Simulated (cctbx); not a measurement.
# X-rays or neutrons for the lightest atoms?

Cell a = 7.1690 Å, b = 7.1480 Å, c = 12.7992 Å, α = 90.00°, β = 123.43°, γ = 90.00°; space group P2_1/c (no. 14); content Pd2 Br12 N4 H16. The heavier atoms are placed; H is still missing.

Simulated single-crystal data (cctbx): Ag Kα, λ = 0.56087 Å, to d = 0.6 Å, 95 % of the full sphere, strongest reflection 5000 counts, noise from counting, a 6 % proportional error and a noise floor of 8 counts (s.d.); no absorption.

Refinement without H (map in e/Å³):

```text
Rint 0.122, 2652 unique reflections to 0.60 A
cycle     R1     wR2    GooF  max shift (A)
   1  0.1131  0.2212   1.910   0.03218
   2  0.0491  0.1118   0.965   0.00006
final R1 0.0491 wR2 0.1118 GooF 0.965  parameters 17  data/parameter 156.0
atom        x        y        z      Ueq    occ   su(xyz)  su(Uiso or U11)
Pd1    0.00000  0.00000  0.00000   0.0143  1.000  0.00000  0.0001
Br1    0.23133  0.01434  0.23310   0.0154  1.000  0.00012  0.0001
Br2    0.21450  0.73033  0.00457   0.0129  1.000  0.00011  0.0001
Br3    0.26789  0.20218  0.00746   0.0145  1.000  0.00012  0.0001
N1     0.74759  0.99149  0.24671   0.0214  1.000  0.00120  0.0012
difference map: max 3.07 min -3.67 rms 0.84
Q1    0.2075  0.1200  0.6514    4    3.21  1.41 A from N1
Q2    0.4626  0.6570  0.3988    4    3.21  1.65 A from Br3
Q3    0.4529  0.2145  0.0543    4    3.20  1.12 A from Br3
Q4    0.3061  0.2140  0.3665    4    3.12  2.06 A from Br1
Q5    0.0601  0.7358  0.8086    4    3.04  2.11 A from Br2
Q6    0.1498  0.5804  0.5469    4    3.00  1.06 A from Pd1
Q7    0.1899  0.0272  0.6249    4    2.97  1.45 A from N1
Q8    0.0236  0.1969  0.8156    4    2.93  2.09 A from Br3
```

Simulated single-crystal data (cctbx): neutrons of λ = 1.17 Å, to d = 0.8 Å, 95 % of the full sphere, strongest reflection 5000 counts, noise from counting, a 6 % proportional error and a noise floor of 8 counts (s.d.); no absorption.

Refinement without H (map in fm/Å³; only maxima are listed):

```text
Rint 0.066, 1108 unique reflections to 0.80 A
cycle     R1     wR2    GooF  max shift (A)
   1  0.3026  0.5933   8.177   0.05273
   3  0.2618  0.5316   7.327   0.00014
final R1 0.2618 wR2 0.5316 GooF 7.327  parameters 17  data/parameter 65.2
atom        x        y        z      Ueq    occ   su(xyz)  su(Uiso or U11)
Pd1    0.00000  0.00000  0.00000   0.0109  1.000  0.00000  0.0022
Br1    0.23117  0.01477  0.23368   0.0077  1.000  0.00100  0.0016
Br2    0.21464  0.73088  0.00451   0.0074  1.000  0.00098  0.0016
Br3    0.26826  0.20278  0.00763   0.0076  1.000  0.00104  0.0016
N1     0.74589  0.99136  0.24593   0.0179  1.000  0.00097  0.0015
difference map: max 7.78 min -13.17 rms 1.11
Q1    0.2516  0.0068  0.7533    4    7.90  0.02 A from N1
Q2    0.0000  0.0000  0.0000    2    6.65  0.00 A from Pd1
Q3    0.2163  0.7239  0.0104    4    6.15  0.09 A from Br2
Q4    0.2635  0.1965  0.0132    4    5.43  0.10 A from Br3
Q5    0.2258  0.0316  0.2221    4    5.12  0.18 A from Br1
Q6    0.1580  0.1705  0.7438    4    3.78  1.32 A from N1
Q7    0.2857  0.5704  0.3379    4    3.28  1.12 A from N1
Q8    0.1043  0.5656  0.1686    4    2.59  1.16 A from N1
```

**Question.** Where is H, and which data fix it better?

H sits at (0.7747, 0.0611, 0.3323), (0.7271, 0.8462, 0.2480), (0.6072, 0.0622, 0.1638) and (0.8968, 0.0298, 0.2524). Adding it takes R1 from 0.049 to 0.048 with X-rays and from 0.262 to 0.026 with neutrons. Its largest coordinate s.u. is 0.02500 with X-rays and 0.00045 with neutrons, so neutrons fix it better in these data. No listed X-ray peak is on it. No listed neutron peak is on it. Natural H has a negative scattering length, so it shows as a hole in the neutron map (minimum -13.2), not among the maxima.

Final neutron refinement:

```text
Rint 0.066, 1108 unique reflections to 0.80 A
cycle     R1     wR2    GooF  max shift (A)
   1  0.2079  0.4443   6.169   0.06739
   2  0.0264  0.0651   0.905   0.00041
final R1 0.0264 wR2 0.0651 GooF 0.904  parameters 33  data/parameter 33.6
atom        x        y        z      Ueq    occ   su(xyz)  su(Uiso or U11)
Pd1    0.00000  0.00000  0.00000   0.0144  1.000  0.00000  0.0002
Br1    0.23149  0.01444  0.23312   0.0153  1.000  0.00011  0.0002
Br2    0.21440  0.73032  0.00460   0.0128  1.000  0.00011  0.0002
Br3    0.26766  0.20207  0.00749   0.0143  1.000  0.00011  0.0002
N1     0.74689  0.99158  0.24621   0.0216  1.000  0.00009  0.0002
H1     0.77432  0.06111  0.33233   0.0518  1.000  0.00041  0.0005
H2     0.72712  0.84633  0.24804   0.0405  1.000  0.00033  0.0004
H3     0.60729  0.06232  0.16384   0.0432  1.000  0.00036  0.0004
H4     0.89760  0.02959  0.25249   0.0558  1.000  0.00045  0.0006
difference map: max 0.56 min -0.55 rms 0.13
Q1    0.3642  0.1080  0.1975    4    0.58  1.43 A from Br1
Q2    0.4022  0.6364  0.9185    4    0.52  2.26 A from Br1
Q3    0.0524  0.6068  0.4143    4    0.47  1.54 A from Pd1
Q4    0.3923  0.6974  0.5487    4    0.47  1.19 A from Br2
Q5    0.1884  0.1614  0.7193    4    0.46  0.52 A from H2
Q6    0.3686  0.0329  0.7926    4    0.43  0.71 A from N1
```

This is a model crystal, built by substitution and not relaxed, with assumed displacement parameters.

Wall times in the study that this comes from, which may hold more runs than are used here (cctbx, H8PdBr6N2), all on 1 thread of Arm Neoverse V2, shared host:

| run | runs | wall time |
| --- | --- | --- |
| simulated reflections | 2 | 0.21 to 0.24 s each |
| refinement | 4 | 0.33 to 0.62 s each |

[Middle refinement cycles are left out of these outputs.]

[Logs are printed without paths, hosts, clocks, repeated set-up lines and the standing remarks that a program may print on its own settings, such as how far it seeks lower states.]
